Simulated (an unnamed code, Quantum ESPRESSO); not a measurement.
# KCaCl3 (Pm-3m): modes at Γ and the response to a field

Aim: the zone-centre modes of KCaCl3 (Pm-3m).

Program: Quantum ESPRESSO 7.5. Level of theory: DFT LDA, scalar-relativistic, plane waves, GBRV ultrasoft pseudopotentials. Results are calculated unless marked as measured.

## Step 1: Set-up

Symmetry: Pm-3m, No. 221, cubic system. Conventional cell: a = 5.394 Å, b = 5.394 Å, c = 5.394 Å, α = 90.00°, β = 90.00°, γ = 90.00°. K has 12 Cl at 3.81 Å nearest. Ca has 6 Cl at 2.70 Å nearest. Cl has 2 Ca at 2.70 Å and 4 K at 3.81 Å nearest. Farther neighbours and most contacts between anions are not listed.

Structure file:

```
CELL_PARAMETERS angstrom
5.39352 0.00000 0.00000
0.00000 5.39352 0.00000
0.00000 0.00000 5.39352
ATOMIC_POSITIONS crystal
K 0.00000 0.00000 0.00000
Ca 0.50000 0.50000 0.50000
Cl 0.00000 0.50000 0.50000
Cl 0.50000 0.00000 0.50000
Cl 0.50000 0.50000 0.00000
```

## Step 2: A probe with smearing

Before anything dear is run, a loose run with smearing shows whether this is a metal and how far the cell is from rest.

Contents of probe.in:

```
 &control
    calculation='scf',
    prefix='x',
    outdir='./tmp',
    pseudo_dir='./pseudo',
    tprnfor=.true.,
    tstress=.true.,
    verbosity='high',
 /
 &system
    ibrav=1,
    celldm(1)=10.19228132,
    nat=5,
    ntyp=3,
    ecutwfc=40.0,
    ecutrho=240.0,
    occupations='smearing',
    smearing='gaussian',
    degauss=0.01,
 /
 &electrons
    conv_thr=1.0d-07,
    mixing_beta=0.7,
    electron_maxstep=100,
 /
ATOMIC_SPECIES
 K      39.0983  K.upf
 Ca     40.0780  Ca.upf
 Cl     35.4500  Cl.upf
ATOMIC_POSITIONS crystal
 K      0.000000000   0.000000000   0.000000000
 Ca     0.500000000   0.500000000   0.500000000
 Cl     0.000000000   0.500000000   0.500000000
 Cl     0.500000000   0.000000000   0.500000000
 Cl     0.500000000   0.500000000   0.000000000
K_POINTS automatic
 4 4 4 0 0 0
```

Command:

```
$ OMP_NUM_THREADS=1 mpirun -n 4 pw.x -nk 4 -in probe.in > probe.out
```

The log of the run:

```text
[banners, grids, parts of the stress and lines that vanish by symmetry left out]
Program PWSCF v.7.5
     bravais-lattice index     =            1
     lattice parameter (alat)  =      10.1923  a.u.
[...]
kinetic-energy cutoff     =      40.0000  Ry
     charge density cutoff     =     240.0000  Ry
     scf convergence threshold =      1.0E-07
[...]
Exchange-correlation=  SLA  PZ   NOGX NOGC
                           (   1   1   0   0   0   0   0)
[...]
48 Sym. Ops., with inversion, found
[...]
(     0          1          0      )
                  (     0          0          1      )
[...]
(  0.0000000  1.0000000  0.0000000 )
                  (  0.0000000  0.0000000  1.0000000 )
[...]
(     0         -1          0      )
                  (     0          0          1      )
[...]
( -1.0000000  0.0000000  0.0000000 )
                  (  0.0000000  1.0000000  0.0000000 )
[...]
number of k points=    10  Gaussian smearing, width (Ry)=  0.0100
[...]
End of self-consistent calculation
[...]
the Fermi energy is     3.6606 ev
!    total energy              =    -232.53534144 Ry
[...]
convergence has been achieved in   7 iterations
[...]
atom    1 type  1   force =     0.00000000    0.00000000    0.00000000
     atom    2 type  2   force =     0.00000000    0.00000000    0.00000000
     atom    3 type  3   force =     0.00000000    0.00000000    0.00000000
     atom    4 type  3   force =     0.00000000    0.00000000    0.00000000
     atom    5 type  3   force =     0.00000000    0.00000000    0.00000000
[...]
Total force =     0.000000     Total SCF correction =     0.000000
[...]
total   stress  (Ry/bohr**3)                   (kbar)     P=      -29.41
[...]
XML data file, charge density, pseudopotentials, collected wavefunctions

   JOB DONE.
```

Run time: 11 s. Hardware: 4 MPI ranks of Arm Neoverse V2, shared host.

Read from the output:

```
volume per atom   : 31.38 Å³
pressure          : -2.941 GPa
gap on the k-mesh : 4.348 eV
```

A gap of 4.3 eV opens on this mesh, so the crystal is taken as an insulator; the start stands at -2.9 GPa.

## Step 3: Relaxing the cell and atoms

Frequencies change by per cents with a per cent of volume, so the structure is first brought to rest at this level of theory.

Contents of relax.in:

```
 &control
    calculation='vc-relax',
    prefix='x',
    outdir='./tmp',
    pseudo_dir='./pseudo',
    tprnfor=.true.,
    tstress=.true.,
    forc_conv_thr=2.0d-05,
    etot_conv_thr=1.0d-07,
    nstep=40,
 /
 &system
    ibrav=1,
    celldm(1)=10.19228132,
    nat=5,
    ntyp=3,
    ecutwfc=40.0,
    ecutrho=240.0,
    occupations='fixed',
    nbnd=22,
 /
 &electrons
    conv_thr=1.0d-11,
    mixing_beta=0.7,
    electron_maxstep=100,
 /
 &ions
 /
 &cell
    press_conv_thr=0.1,
 /
ATOMIC_SPECIES
 K      39.0983  K.upf
 Ca     40.0780  Ca.upf
 Cl     35.4500  Cl.upf
ATOMIC_POSITIONS crystal
 K      0.000000000   0.000000000   0.000000000
 Ca     0.500000000   0.500000000   0.500000000
 Cl     0.000000000   0.500000000   0.500000000
 Cl     0.500000000   0.000000000   0.500000000
 Cl     0.500000000   0.500000000   0.000000000
K_POINTS automatic
 4 4 4 0 0 0
```

Command:

```
$ OMP_NUM_THREADS=1 mpirun -n 4 pw.x -nk 4 -in relax.in > relax.out
```

The log of the run:

```text
[banners, grids, parts of the stress and lines that vanish by symmetry left out]
[banner, memory and clock lines left out]
Program PWSCF v.7.5

[...]
kinetic-energy cutoff     =      40.0000  Ry
     charge density cutoff     =     240.0000  Ry
     scf convergence threshold =      1.0E-11
[...]
energy convergence thresh.=      1.0E-07
     force convergence thresh. =      2.0E-05
     press convergence thresh. =      1.0E-01
     Exchange-correlation=  SLA  PZ   NOGX NOGC
                           (   1   1   0   0   0   0   0)
[...]
48 Sym. Ops., with inversion, found
[...]
number of k points=    10
[...]
End of self-consistent calculation
[...]
highest occupied, lowest unoccupied level (ev):     0.9243    5.2720
!    total energy              =    -232.53534149 Ry
[...]
convergence has been achieved in  12 iterations
[...]
atom    1 type  1   force =     0.00000000    0.00000000    0.00000000
     atom    2 type  2   force =     0.00000000    0.00000000    0.00000000
     atom    3 type  3   force =     0.00000000    0.00000000    0.00000000
     atom    4 type  3   force =     0.00000000    0.00000000    0.00000000
     atom    5 type  3   force =     0.00000000    0.00000000    0.00000000
     Total force =     0.000000     Total SCF correction =     0.000000
[...]
total   stress  (Ry/bohr**3)                   (kbar)     P=      -29.37
[...]
number of bfgs steps    =   0
[...]
CELL_PARAMETERS (alat= 10.19228132)
[...]
ATOMIC_POSITIONS (crystal)
K                0.0000000000        0.0000000000        0.0000000000
Ca               0.5000000000        0.5000000000        0.5000000000
Cl               0.0000000000        0.5000000000        0.5000000000
Cl               0.5000000000        0.0000000000        0.5000000000
[...]
New effective cutoffs (rho, wfc):  241.83   40.40
[...]
End of self-consistent calculation
[...]
highest occupied, lowest unoccupied level (ev):     1.0339    5.4122
!    total energy              =    -232.53831617 Ry
[...]
convergence has been achieved in   6 iterations
[...]
atom    1 type  1   force =     0.00000000    0.00000000    0.00000000
     atom    2 type  2   force =     0.00000000    0.00000000    0.00000000
     atom    3 type  3   force =     0.00000000    0.00000000    0.00000000
     atom    4 type  3   force =     0.00000000    0.00000000    0.00000000
     atom    5 type  3   force =     0.00000000    0.00000000    0.00000000
     Total force =     0.000000     Total SCF correction =     0.000000
[...]
total   stress  (Ry/bohr**3)                   (kbar)     P=      -26.30
[...]
number of bfgs steps    =   1
[...]
WARNING: bfgs curvature condition failed, Theta= 0.902
[...]
CELL_PARAMETERS (alat= 10.19228132)
[...]
ATOMIC_POSITIONS (crystal)
[...]
New effective cutoffs (rho, wfc):  245.51   41.02
[...]
End of self-consistent calculation
[...]
highest occupied, lowest unoccupied level (ev):     1.2033    5.6280
!    total energy              =    -232.54208729 Ry
[...]
convergence has been achieved in  11 iterations
[...]
atom    1 type  1   force =     0.00000000    0.00000000    0.00000000
     atom    2 type  2   force =     0.00000000    0.00000000    0.00000000
     atom    3 type  3   force =     0.00000000    0.00000000    0.00000000
[...]
number of bfgs steps    =   4
[...]
CELL_PARAMETERS (alat= 10.19228132)
[...]
ATOMIC_POSITIONS (crystal)
[...]
New effective cutoffs (rho, wfc):  258.07   43.11
[...]
highest occupied, lowest unoccupied level (ev):     1.7988    6.3780
!    total energy              =    -232.54773548 Ry
[...]
convergence has been achieved in  10 iterations
[...]
Total force =     0.000000     Total SCF correction =     0.000000
[...]
total   stress  (Ry/bohr**3)                   (kbar)     P=       -0.13
[...]
number of bfgs steps    =   5
[...]
CELL_PARAMETERS (alat= 10.19228132)
[...]
ATOMIC_POSITIONS (crystal)
[...]
New effective cutoffs (rho, wfc):  258.14   43.13
[...]
highest occupied, lowest unoccupied level (ev):     1.8021    6.3821
!    total energy              =    -232.54773565 Ry
[...]
convergence has been achieved in   7 iterations
[...]
Total force =     0.000000     Total SCF correction =     0.000000
[...]
total   stress  (Ry/bohr**3)                   (kbar)     P=       -0.00
[...]
number of bfgs steps    =   6
[...]
small trust_radius: resetting bfgs history
[...]
CELL_PARAMETERS (alat= 10.19228132)
[...]
ATOMIC_POSITIONS (crystal)
[...]
New effective cutoffs (rho, wfc):  258.14   43.13
[...]
End of self-consistent calculation
[...]
highest occupied, lowest unoccupied level (ev):     1.8021    6.3821
!    total energy              =    -232.54773565 Ry
[...]
convergence has been achieved in   3 iterations
[...]
atom    3 type  3   force =     0.00000000    0.00000000    0.00000000
     atom    4 type  3   force =     0.00000000    0.00000000    0.00000000
     atom    5 type  3   force =     0.00000000    0.00000000    0.00000000
     Total force =     0.000000     Total SCF correction =     0.000000
[...]
total   stress  (Ry/bohr**3)                   (kbar)     P=       -0.00
[...]
bfgs converged in   8 scf cycles and   7 bfgs steps
[...]
End of BFGS Geometry Optimization
     Final enthalpy           =    -232.5477356465 Ry
     File ./tmp/x.bfgs deleted, as requested
[...]
CELL_PARAMETERS (alat= 10.19228132)
[...]
ATOMIC_POSITIONS (crystal)
[...]
Cl               0.5000000000        0.0000000000        0.5000000000
Cl               0.5000000000        0.5000000000        0.0000000000
[...]
Final scf calculation at the relaxed structure.
[...]
kinetic-energy cutoff     =      40.0000  Ry
     charge density cutoff     =     240.0000  Ry
     scf convergence threshold =      1.0E-13
[...]
press convergence thresh. =      1.0E-01
     Exchange-correlation=  SLA  PZ   NOGX NOGC
                           (   1   1   0   0   0   0   0)
[...]
48 Sym. Ops., with inversion, found
[...]
number of k points=    10
[...]
c_bands:  1 eigenvalues not converged
[...]
c_bands:  1 eigenvalues not converged
[...]
c_bands:  1 eigenvalues not converged
[...]
End of self-consistent calculation
[...]
highest occupied, lowest unoccupied level (ev):     1.8022    6.3821
!    total energy              =    -232.54620429 Ry
[...]
convergence has been achieved in  11 iterations
[...]
atom    1 type  1   force =     0.00000000    0.00000000    0.00000000
     atom    2 type  2   force =     0.00000000    0.00000000    0.00000000
     atom    3 type  3   force =     0.00000000    0.00000000    0.00000000
     atom    4 type  3   force =     0.00000000    0.00000000    0.00000000
     atom    5 type  3   force =     0.00000000    0.00000000    0.00000000
     Total force =     0.000000     Total SCF correction =     0.000000
[...]
total   stress  (Ry/bohr**3)                   (kbar)     P=       -1.46
[...]
XML data file, charge density, pseudopotentials, collected wavefunctions
```

Wall time 97 s (4 MPI ranks).

Relaxation path:

```tsv
step	energy less that of the first step (eV)	largest force (eV/Å)	pressure (GPa)	volume (Å³)
1	0.0000	0.0000	-2.94	156.90
2	-0.0405	0.0000	-2.63	154.56
3	-0.0918	0.0000	-2.12	151.10
4	-0.1454	0.0000	-1.24	146.00
5	-0.1681	0.0000	0.19	139.35
6	-0.1686	0.0000	-0.01	140.20
7	-0.1686	0.0000	0.00	140.14
8	-0.1686	0.0000	0.00	140.14
9	-0.1478	0.0000	-0.15	140.14
```

```tsv
conventional cell, symmetrised	before	after	change
a (Å)	5.394	5.194	-3.7 %
b (Å)	5.394	5.194	-3.7 %
c (Å)	5.394	5.194	-3.7 %
volume (Å³/atom)	31.38	28.03	-10.7 %
```

The relaxed structure:

```xyz
5
Lattice="5.1943 0.0000 0.0000 0.0000 5.1943 0.0000 0.0000 0.0000 5.1943" Properties=species:S:1:pos:R:3 pbc="T T T"
K     0.0000    0.0000    0.0000
Ca    2.5971    2.5971    2.5971
Cl    0.0000    2.5971    2.5971
Cl    2.5971    0.0000    2.5971
Cl    2.5971    2.5971    0.0000
```

The last row of the table of steps is pw.x's closing run on a basis chosen anew for the final cell, so its energy can jump.

Numbers from this step:

```yaml
volume_per_atom: 28.03 Å³
pressure: -0.146 GPa
gap_on_the_k_mesh: 4.580 eV
```

The volume changes by -10.7 % from the cell with which this run began.

## Step 4: Self-consistent run for the response

Perturbation theory inherits every error of the wavefunctions, so the threshold is set near the limit of the arithmetic. With a gap, occupations are fixed, which also allows the response to an electric field.

Contents of scf.in:

```
 &control
    calculation='scf',
    prefix='x',
    outdir='./tmp',
    pseudo_dir='./pseudo',
    tprnfor=.true.,
    tstress=.true.,
 /
 &system
    ibrav=1,
    celldm(1)=9.81576522,
    nat=5,
    ntyp=3,
    ecutwfc=40.0,
    ecutrho=240.0,
    occupations='fixed',
    nbnd=22,
 /
 &electrons
    conv_thr=1.0d-12,
    mixing_beta=0.7,
    electron_maxstep=100,
 /
ATOMIC_SPECIES
 K      39.0983  K.upf
 Ca     40.0780  Ca.upf
 Cl     35.4500  Cl.upf
ATOMIC_POSITIONS crystal
 K      0.000000000   0.000000000   0.000000000
 Ca     0.500000000   0.500000000   0.500000000
 Cl     0.000000000   0.500000000   0.500000000
 Cl     0.500000000   0.000000000   0.500000000
 Cl     0.500000000   0.500000000   0.000000000
K_POINTS automatic
 4 4 4 0 0 0
```

Command:

```
$ OMP_NUM_THREADS=1 mpirun -n 4 pw.x -nk 4 -in scf.in > scf.out
```

The log of the run:

```text
[banners, grids, parts of the stress and lines that vanish by symmetry left out]
[banner, memory and clock lines left out]
Program PWSCF v.7.5

[...]
kinetic-energy cutoff     =      40.0000  Ry
     charge density cutoff     =     240.0000  Ry
     scf convergence threshold =      1.0E-12
[...]
Exchange-correlation=  SLA  PZ   NOGX NOGC
                           (   1   1   0   0   0   0   0)
[...]
48 Sym. Ops., with inversion, found
[...]
number of k points=    10
[...]
End of self-consistent calculation
[...]
highest occupied, lowest unoccupied level (ev):     1.8022    6.3821
!    total energy              =    -232.54620429 Ry
[...]
convergence has been achieved in  11 iterations
[...]
atom    1 type  1   force =     0.00000000    0.00000000    0.00000000
     atom    2 type  2   force =     0.00000000    0.00000000    0.00000000
     atom    3 type  3   force =     0.00000000    0.00000000    0.00000000
     atom    4 type  3   force =     0.00000000    0.00000000    0.00000000
     atom    5 type  3   force =     0.00000000    0.00000000    0.00000000
     Total force =     0.000000     Total SCF correction =     0.000000
[...]
total   stress  (Ry/bohr**3)                   (kbar)     P=       -1.46
[...]
XML data file, charge density, pseudopotentials, collected wavefunctions
```

Wall time 13 s (4 MPI ranks); 51 s of CPU time.

The cell stands at -0.15 GPa, close enough for phonons.

[end of part 1 of 3]

[Host names and launcher messages were left out of these logs when they were recorded.]

[Logs are printed without paths, hosts, clocks, repeated set-up lines and the standing remarks that a program may print on its own settings, such as how far it seeks lower states.]

[Hosts, paths, dates, database ids (printed as entryN), source tags and the programs' standing remarks are cut or masked in the printed files.]
